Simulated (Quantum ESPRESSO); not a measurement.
# 2H-MoSe2, 1 layer, rectangular cell: a series in strain along the second axis, part 4 of 7

Aim: how the results for 2H-MoSe2, 1 layer, rectangular cell change with strain along the second axis.

Quantum ESPRESSO 7.5; plane-wave DFT, PBE, GBRV ultrasoft pseudopotentials.

So far. Step 2 (Variable-cell relaxation of the reference):  The last row is no step: it is a fresh SCF in the final cell with a new plane-wave basis, +0 meV from the row before. Step 3 (Relaxation with pw.x, -4 %): The relaxation lowers the energy by 4 meV an atom.

## (6) Band structure, -4 %

Bands along a path place the edges.

The input, m0.bands.in:

```
&control
  prefix = 'm0.bands'
  outdir = './out'
  pseudo_dir = './pseudo'
  calculation = 'bands'
/
&system
  ibrav = 0
  nat = 6
  ntyp = 2
  ecutwfc = 40
  ecutrho = 200
  occupations = 'smearing'
  smearing = 'fd'
  degauss = 0.002
  nbnd = 32
/
&electrons
  conv_thr = 1e-07
  mixing_beta = 0.4
  electron_maxstep = 120
  mixing_mode = 'plain'
/
ATOMIC_SPECIES
  Se  78.9710  se_pbe_v1.uspp.F.UPF
  Mo  95.9500  mo_pbe_v1.uspp.F.UPF
CELL_PARAMETERS angstrom
  3.31832021700000 0.00000000000000 0.00000000000000
  0.00000000000000 5.51758882080000 0.00000000000000
  0.00000000000000 0.00000000000000 18.53106367400000
ATOMIC_POSITIONS crystal
  Se  0.999999999900 0.334315282300 0.408669661300
  Se  0.500000000000 0.834315272500 0.408669643100
  Mo  0.000000000000 -0.001963897000 0.500000000000
  Mo  0.500000000000 0.498036121000 0.500000000000
  Se  0.999999999900 0.334315282300 0.591330338700
  Se  0.500000000000 0.834315272500 0.591330356900
K_POINTS crystal_b
5
  0.0000000000 0.0000000000 0.0000000000 12
  0.5000000000 0.0000000000 0.0000000000 12
  0.5000000000 0.5000000000 0.0000000000 12
  0.0000000000 0.5000000000 0.0000000000 12
  0.0000000000 0.0000000000 0.0000000000 1
```

Command:

```sh
$ cp -r out/m0.scf.save out/m0.bands.save
$ cp out/m0.scf.xml out/m0.bands.xml
$ OMP_NUM_THREADS=1 mpirun -n 4 pw.x -nk 4 -in m0.bands.in > m0.bands.out
```

The program printed:

```text
[banner, memory and clock lines left out]
Program PWSCF v.7.5 starts

          URL

     Atomic positions and unit cell read from directory:
     ./out/m0.bands.save/

     Found identity + ( -0.5000  0.5000 -0.0000) symmetry
     This is a supercell, fractional translations are disabled
     Message from routine setup:
     using ibrav=0 with symmetry is DISCOURAGED, use correct ibrav instead

     G-vector sticks info

     bravais-lattice index     =            0
     lattice parameter (alat)  =       6.2707  a.u.
     unit-cell volume          =    2289.6261 (a.u.)^3
     number of atoms/cell      =            6
     number of atomic types    =            2
     number of electrons       =        52.00
     number of Kohn-Sham states=           32
     kinetic-energy cutoff     =      40.0000  Ry
     charge density cutoff     =     200.0000  Ry
     Exchange-correlation= SLA  PW   PBE  PBE
                           (   1   4   3   4   0   0   0)

     celldm(1)=   6.270716  celldm(2)=   0.000000  celldm(3)=   0.000000
     celldm(4)=   0.000000  celldm(5)=   0.000000  celldm(6)=   0.000000

     crystal axes: (cart. coord. in units of alat)
               a(1) = (   1.000000   0.000000   0.000000 )
               a(2) = (   0.000000   1.662766   0.000000 )
               a(3) = (   0.000000   0.000000   5.584471 )

     reciprocal axes: (cart. coord. in units 2 pi/alat)
               b(1) = (  1.000000  0.000000  0.000000 )
               b(2) = (  0.000000  0.601408  0.000000 )
               b(3) = (  0.000000  0.000000  0.179068 )

     PseudoPot. # 1 for Se read from file:
     ./pseudo/se_pbe_v1.uspp.F.UPF
     Pseudo is Ultrasoft + core correction, Zval =  6.0
     Generated by new atomic code, or converted to UPF format
     Using radial grid of  877 points,  6 beta functions with:
                l(1) =   0
                l(2) =   0
                l(3) =   1
                l(4) =   1
                l(5) =   2
                l(6) =   2
     Q(r) pseudized with  8 coefficients,  rinner =    1.300   1.300   1.300
                                                       1.300   1.300

     PseudoPot. # 2 for Mo read from file:
     ./pseudo/mo_pbe_v1.uspp.F.UPF
     Pseudo is Ultrasoft + core correction, Zval = 14.0
     Generated by new atomic code, or converted to UPF format
     Using radial grid of  889 points,  6 beta functions with:
                l(1) =   0
                l(2) =   0
                l(3) =   1
                l(4) =   1
                l(5) =   2
                l(6) =   2
     Q(r) pseudized with  6 coefficients,  rinner =    1.000   1.000   1.000
                                                       1.000   1.000

     atomic species   valence    mass     pseudopotential
     Se                6.00    78.97100     Se( 1.00)
     Mo               14.00    95.95000     Mo( 1.00)

      4 Sym. Ops. (no inversion) found

   Cartesian axes

     site n.     atom                  positions (alat units)
         1        Se     tau(   1) = (   1.0000000   0.5558880   2.2822040  )
         2        Se     tau(   2) = (   0.5000000   1.3872708   2.2822039  )
         3        Mo     tau(   3) = (   0.0000000  -0.0032655   2.7922356  )
         4        Mo     tau(   4) = (   0.5000000   0.8281173   2.7922356  )
         5        Se     tau(   5) = (   1.0000000   0.5558880   3.3022672  )
         6        Se     tau(   6) = (   0.5000000   1.3872708   3.3022673  )

     number of k points=    49  Fermi-Dirac smearing, width (Ry)=  0.0020
                       cart. coord. in units 2pi/alat
        k(    1) = (   0.0000000   0.0000000   0.0000000), wk =   0.0408163
        k(    2) = (   0.0416667   0.0000000   0.0000000), wk =   0.0408163
        k(    3) = (   0.0833333   0.0000000   0.0000000), wk =   0.0408163
        k(    4) = (   0.1250000   0.0000000   0.0000000), wk =   0.0408163
        k(    5) = (   0.1666667   0.0000000   0.0000000), wk =   0.0408163
        k(    6) = (   0.2083333   0.0000000   0.0000000), wk =   0.0408163
        k(    7) = (   0.2500000   0.0000000   0.0000000), wk =   0.0408163
        k(    8) = (   0.2916667   0.0000000   0.0000000), wk =   0.0408163
        k(    9) = (   0.3333333   0.0000000   0.0000000), wk =   0.0408163
        k(   10) = (   0.3750000   0.0000000   0.0000000), wk =   0.0408163
        k(   11) = (   0.4166667   0.0000000   0.0000000), wk =   0.0408163
        k(   12) = (   0.4583333   0.0000000   0.0000000), wk =   0.0408163
        k(   13) = (   0.5000000   0.0000000   0.0000000), wk =   0.0408163
        k(   14) = (   0.5000000   0.0250587   0.0000000), wk =   0.0408163
        k(   15) = (   0.5000000   0.0501173   0.0000000), wk =   0.0408163
        k(   16) = (   0.5000000   0.0751760   0.0000000), wk =   0.0408163
        k(   17) = (   0.5000000   0.1002346   0.0000000), wk =   0.0408163
        k(   18) = (   0.5000000   0.1252933   0.0000000), wk =   0.0408163
        k(   19) = (   0.5000000   0.1503519   0.0000000), wk =   0.0408163
        k(   20) = (   0.5000000   0.1754106   0.0000000), wk =   0.0408163
        k(   21) = (   0.5000000   0.2004692   0.0000000), wk =   0.0408163
        k(   22) = (   0.5000000   0.2255279   0.0000000), wk =   0.0408163
        k(   23) = (   0.5000000   0.2505865   0.0000000), wk =   0.0408163
        k(   24) = (   0.5000000   0.2756452   0.0000000), wk =   0.0408163
        k(   25) = (   0.5000000   0.3007038   0.0000000), wk =   0.0408163
        k(   26) = (   0.4583333   0.3007038   0.0000000), wk =   0.0408163
        k(   27) = (   0.4166667   0.3007038   0.0000000), wk =   0.0408163
        k(   28) = (   0.3750000   0.3007038   0.0000000), wk =   0.0408163
        k(   29) = (   0.3333333   0.3007038   0.0000000), wk =   0.0408163
        k(   30) = (   0.2916667   0.3007038   0.0000000), wk =   0.0408163
        k(   31) = (   0.2500000   0.3007038   0.0000000), wk =   0.0408163
        k(   32) = (   0.2083333   0.3007038   0.0000000), wk =   0.0408163
        k(   33) = (   0.1666667   0.3007038   0.0000000), wk =   0.0408163
        k(   34) = (   0.1250000   0.3007038   0.0000000), wk =   0.0408163
        k(   35) = (   0.0833333   0.3007038   0.0000000), wk =   0.0408163
        k(   36) = (   0.0416667   0.3007038   0.0000000), wk =   0.0408163
        k(   37) = (   0.0000000   0.3007038   0.0000000), wk =   0.0408163
        k(   38) = (   0.0000000   0.2756452   0.0000000), wk =   0.0408163
        k(   39) = (   0.0000000   0.2505865   0.0000000), wk =   0.0408163
        k(   40) = (   0.0000000   0.2255279   0.0000000), wk =   0.0408163
        k(   41) = (   0.0000000   0.2004692   0.0000000), wk =   0.0408163
[...]
-0.1252  -0.1252   2.2706   2.2707   2.7111   2.7112   3.7713   3.7713

          k = 0.3750 0.3007 0.0000 (  9744 PWs)   bands (ev):

   -60.4984 -60.4984 -34.7452 -34.7452 -34.6470 -34.6470 -34.5178 -34.5178
   -12.3737 -12.3737 -12.1725 -12.1725  -5.2180  -5.2180  -4.4130  -4.4130
    -3.5663  -3.5663  -2.3664  -2.3663  -1.5964  -1.5964  -0.9052  -0.9052
    -0.1961  -0.1961   2.2062   2.2062   2.6974   2.6974   3.5999   3.5999

          k = 0.3333 0.3007 0.0000 (  9752 PWs)   bands (ev):

   -60.4995 -60.4995 -34.7279 -34.7279 -34.6498 -34.6497 -34.5200 -34.5200
   -12.4916 -12.4916 -12.2284 -12.2284  -4.9936  -4.9936  -4.2304  -4.2304
    -3.5548  -3.5548  -2.4411  -2.4411  -1.4265  -1.4265  -1.0893  -1.0893
    -0.2769  -0.2769   2.1056   2.1057   2.6967   2.6967   3.3640   3.3640

          k = 0.2917 0.3007 0.0000 (  9732 PWs)   bands (ev):

   -60.5008 -60.5008 -34.7077 -34.7077 -34.6529 -34.6529 -34.5225 -34.5225
   -12.6219 -12.6219 -12.2915 -12.2915  -4.7542  -4.7542  -4.0071  -4.0071
    -3.5521  -3.5521  -2.5269  -2.5269  -1.2404  -1.2404  -1.2267  -1.2267
    -0.3542  -0.3541   1.9916   1.9916   2.6965   2.6965   3.1045   3.1045

          k = 0.2500 0.3007 0.0000 (  9736 PWs)   bands (ev):

   -60.5023 -60.5022 -34.6858 -34.6858 -34.6563 -34.6563 -34.5254 -34.5254
   -12.7544 -12.7544 -12.3572 -12.3572  -4.5368  -4.5368  -3.7526  -3.7526
    -3.5522  -3.5522  -2.6116  -2.6116  -1.3334  -1.3334  -1.0230  -1.0230
    -0.4169  -0.4168   1.8895   1.8896   2.6855   2.6855   2.8608   2.8608

          k = 0.2083 0.3007 0.0000 (  9754 PWs)   bands (ev):

   -60.5037 -60.5036 -34.6636 -34.6636 -34.6597 -34.6597 -34.5284 -34.5284
   -12.8804 -12.8804 -12.4209 -12.4209  -4.3857  -4.3857  -3.5313  -3.5313
    -3.4827  -3.4827  -2.6782  -2.6782  -1.3616  -1.3616  -0.8515  -0.8515
    -0.4593  -0.4593   1.8222   1.8222   2.6597   2.6597   2.6713   2.6714

          k = 0.1667 0.3007 0.0000 (  9774 PWs)   bands (ev):

   -60.5050 -60.5049 -34.6629 -34.6629 -34.6427 -34.6427 -34.5314 -34.5314
   -12.9927 -12.9927 -12.4786 -12.4786  -4.3286  -4.3286  -3.4682  -3.4682
    -3.2373  -3.2373  -2.6890  -2.6890  -1.3367  -1.3367  -0.7540  -0.7540
    -0.4833  -0.4833   1.8075   1.8075   2.5721   2.5721   2.6202   2.6202

          k = 0.1250 0.3007 0.0000 (  9772 PWs)   bands (ev):

   -60.5061 -60.5061 -34.6656 -34.6656 -34.6243 -34.6243 -34.5344 -34.5343
   -13.0855 -13.0855 -12.5270 -12.5270  -4.3438  -4.3438  -3.3791  -3.3791
    -3.1018  -3.1018  -2.5648  -2.5648  -1.2803  -1.2803  -0.7614  -0.7614
    -0.4975  -0.4974   1.8534   1.8534   2.5702   2.5702   2.5820   2.5820

          k = 0.0833 0.3007 0.0000 (  9792 PWs)   bands (ev):

   -60.5070 -60.5069 -34.6677 -34.6677 -34.6098 -34.6098 -34.5370 -34.5370
   -13.1548 -13.1548 -12.5633 -12.5633  -4.3857  -4.3857  -3.2981  -3.2981
    -3.0785  -3.0785  -2.3181  -2.3180  -1.2153  -1.2153  -0.8699  -0.8699
    -0.5109  -0.5109   1.9485   1.9485   2.5135   2.5135   2.6801   2.6801

          k = 0.0417 0.3007 0.0000 (  9740 PWs)   bands (ev):

   -60.5075 -60.5075 -34.6690 -34.6690 -34.6003 -34.6003 -34.5390 -34.5390
   -13.1975 -13.1975 -12.5859 -12.5859  -4.4216  -4.4216  -3.2451  -3.2451
    -3.0858  -3.0858  -2.0678  -2.0678  -1.1633  -1.1633  -1.0285  -1.0285
    -0.5248  -0.5248   2.0553   2.0553   2.4569   2.4569   2.8014   2.8014

          k = 0.0000 0.3007 0.0000 (  9756 PWs)   bands (ev):

   -60.5077 -60.5076 -34.6695 -34.6694 -34.5970 -34.5969 -34.5398 -34.5398
   -13.2119 -13.2119 -12.5935 -12.5935  -4.4352  -4.4352  -3.2270  -3.2270
    -3.0905  -3.0905  -1.9484  -1.9484  -1.1431  -1.1431  -1.1176  -1.1176
    -0.5313  -0.5313   2.1078   2.1078   2.4272   2.4272   2.8579   2.8579

          k = 0.0000 0.2756 0.0000 (  9745 PWs)   bands (ev):

   -60.5097 -60.5056 -34.6739 -34.6650 -34.6175 -34.5764 -34.5451 -34.5344
   -13.3374 -13.0816 -12.6684 -12.5160  -4.4959  -4.4164  -3.3559  -3.2748
    -3.0631  -2.9148  -2.0603  -1.8315  -1.2435  -1.2238  -1.0451  -1.0031
    -0.6010  -0.4567   2.1008   2.1454   2.3672   2.5003   2.7738   2.9584

          k = 0.0000 0.2506 0.0000 (  9747 PWs)   bands (ev):

   -60.5118 -60.5035 -34.6782 -34.6607 -34.6376 -34.5561 -34.5504 -34.5291
   -13.4566 -12.9484 -12.7396 -12.4371  -4.5820  -4.4529  -3.4646  -3.4390
    -2.8779  -2.7500  -2.1657  -1.7109  -1.3436  -1.3183  -0.9517  -0.8863
    -0.6567  -0.3856   2.1200   2.2167   2.3217   2.5842   2.7129   3.0686

          k = 0.0000 0.2255 0.0000 (  9765 PWs)   bands (ev):

   -60.5138 -60.5016 -34.6824 -34.6569 -34.6564 -34.5554 -34.5364 -34.5241
   -13.5682 -12.8143 -12.8063 -12.3579  -4.6805  -4.5436  -3.6556  -3.4795
    -2.6824  -2.5967  -2.2638  -1.5885  -1.4412  -1.3996  -0.8655  -0.7751
    -0.6907  -0.3243   2.1607   2.2916   2.3222   2.6762   2.6823   3.1828

          k = 0.0000 0.2005 0.0000 (  9787 PWs)   bands (ev):

   -60.5156 -60.4997 -34.6864 -34.6752 -34.6525 -34.5602 -34.5192 -34.5177
   -13.6709 -12.8677 -12.6818 -12.2802  -4.7826  -4.6720  -3.8431  -3.4943
    -2.4847  -2.4549  -2.3536  -1.5341  -1.4675  -1.4664  -0.7882  -0.6981
    -0.6781  -0.2764   2.2184   2.2770   2.4598   2.6877   2.7734   3.2955

          k = 0.0000 0.1754 0.0000 (  9803 PWs)   bands (ev):

   -60.5174 -60.4980 -34.6921 -34.6901 -34.6488 -34.5647 -34.5148 -34.5003
   -13.7637 -12.9232 -12.5536 -12.2054  -4.8821  -4.8188  -4.0222  -3.5003
    -2.4343  -2.3242  -2.2911  -1.6202  -1.5230  -1.3469  -0.7211  -0.6781
    -0.6028  -0.2424   2.2766   2.2888   2.6240   2.7322   2.8725   3.4022

          k = 0.0000 0.1504 0.0000 (  9801 PWs)   bands (ev):

   -60.5189 -60.4964 -34.7073 -34.6934 -34.6454 -34.5687 -34.5107 -34.4846
   -13.8458 -12.9722 -12.4325 -12.1353  -4.9746  -4.9687  -4.1884  -3.5073
    -2.5053  -2.2042  -2.1072  -1.6981  -1.5674  -1.2330  -0.6649  -0.6341
    -0.5535  -0.2207   2.2882   2.3682   2.8073   2.8143   2.9697   3.4936

          k = 0.0000 0.1253 0.0000 (  9831 PWs)   bands (ev):

   -60.5203 -60.4950 -34.7206 -34.6964 -34.6425 -34.5722 -34.5071 -34.4707
   -13.9164 -13.0144 -12.3218 -12.0718  -5.1111  -5.0569  -4.3371  -3.5186
    -2.5662  -2.0952  -1.9385  -1.7662  -1.6020  -1.1277  -0.6195  -0.5731
    -0.5302  -0.2085   2.3085   2.4525   2.9268   3.0003   3.0614   3.4126

          k = 0.0000 0.1002 0.0000 (  9843 PWs)   bands (ev):

   -60.5215 -60.4939 -34.7319 -34.6988 -34.6400 -34.5752 -34.5041 -34.4590
   -13.9750 -13.0494 -12.2250 -12.0166  -5.2380  -5.1269  -4.4647  -3.5332
    -2.6166  -1.9984  -1.8234  -1.7905  -1.6282  -1.0346  -0.5844  -0.5284
    -0.5044  -0.2030   2.3335   2.5371   3.0570   3.1435   3.1928   3.3386

          k = 0.0000 0.0752 0.0000 (  9833 PWs)   bands (ev):

   -60.5224 -60.4929 -34.7408 -34.7008 -34.6380 -34.5775 -34.5017 -34.4497
   -14.0211 -13.0769 -12.1453 -11.9716  -5.3434  -5.1828  -4.5676  -3.5484
    -2.6561  -1.9164  -1.8689  -1.6683  -1.6473  -0.9571  -0.5586  -0.5409
    -0.4379  -0.2015   2.3589   2.6160   3.1882   3.2123   3.2755   3.3724

          k = 0.0000 0.0501 0.0000 (  9833 PWs)   bands (ev):

   -60.5231 -60.4923 -34.7472 -34.7022 -34.6366 -34.5792 -34.5000 -34.4429
   -14.0543 -13.0967 -12.0858 -11.9382  -5.4223  -5.2235  -4.6432  -3.5616
    -2.6844  -1.9018  -1.8529  -1.6601  -1.5769  -0.8988  -0.5590  -0.5411
    -0.3828  -0.2019   2.3805   2.6817   3.2271   3.2643   3.3014   3.5241

          k = 0.0000 0.0251 0.0000 (  9823 PWs)   bands (ev):

   -60.5235 -60.4918 -34.7511 -34.7031 -34.6357 -34.5803 -34.4990 -34.4388
   -14.0743 -13.1086 -12.0490 -11.9176  -5.4712  -5.2482  -4.6894  -3.5705
    -2.7015  -1.9218  -1.8122  -1.6675  -1.5203  -0.8626  -0.5741  -0.5309
    -0.3465  -0.2027   2.3950   2.7260   3.1966   3.2968   3.3785   3.6290

          k = 0.0000 0.0000 0.0000 (  9827 PWs)   bands (ev):

   -60.5236 -60.4917 -34.7525 -34.7033 -34.6354 -34.5806 -34.4986 -34.4374
   -14.0809 -13.1126 -12.0366 -11.9106  -5.4878  -5.2565  -4.7049  -3.5736
    -2.7072  -1.9284  -1.7982  -1.6700  -1.5011  -0.8502  -0.5799  -0.5276
    -0.3339  -0.2031   2.4001   2.7417   3.1862   3.3078   3.4059   3.6671

     XML data file, pseudopotentials, collected wavefunctions

                                        0.00s GPU  (     797 calls)
```

Wall time 1.9 min (4 MPI ranks of Arm Neoverse V1, shared host); peak memory 0.5 GiB; 7.7 min of CPU time.

Read from the output:

```
valence top, on the run's zero       : 0.3070 eV
conduction bottom, on the run's zero : 1.808 eV
gap by band count                    : 1.500 eV
```

Band numbers count within the set of bands kept for display. Electronic bands along the path, in eV, zero at the highest filled level of the SCF mesh; v1 is the highest filled band, c1 the lowest empty one:

| point | v4 | v3 | v2 | v1 | c1 | c2 | c3 | c4 |
| --- | --- | --- | --- | --- | --- | --- | --- | --- |
| Γ | -0.86 | -0.81 | -0.61 | -0.48 | 2.12 | 2.46 | 2.91 | 3.03 |
| halfway | -1.47 | -0.90 | -0.68 | -0.07 | 1.73 | 1.84 | 2.38 | 2.41 |
| X | -1.81 | -1.81 | -0.28 | -0.28 | 1.86 | 1.86 | 2.38 | 2.38 |
| halfway | -1.80 | -1.80 | -0.27 | -0.27 | 2.00 | 2.00 | 2.37 | 2.37 |
| S | -0.83 | -0.83 | -0.34 | -0.34 | 2.02 | 2.02 | 2.46 | 2.46 |
| halfway | -1.30 | -1.30 | -0.70 | -0.70 | 1.61 | 1.61 | 2.40 | 2.40 |
| Y | -1.40 | -1.40 | -0.81 | -0.81 | 1.83 | 1.83 | 2.15 | 2.15 |
| halfway | -0.95 | -0.92 | -0.83 | -0.50 | 2.01 | 2.09 | 2.53 | 2.53 |
| Γ | -0.86 | -0.81 | -0.61 | -0.48 | 2.12 | 2.46 | 2.91 | 3.03 |

Along this path the valence top lies between Γ and X and the conduction bottom between S and Y.

(Part 4 of 7 ends here.)

[Logs are printed without paths, hosts, clocks, repeated set-up lines and the standing remarks that a program may print on its own settings, such as how far it seeks lower states.]

[Hosts, paths, dates, database ids (printed as entryN), source tags and the programs' standing remarks are cut or masked in the printed files.]

[Maps of the electrostatic potential energy from the unnamed code leave out the sawtooth potential of an applied field or a dipole correction, so their vacuum need not be flat; planar profiles and work functions include it.]
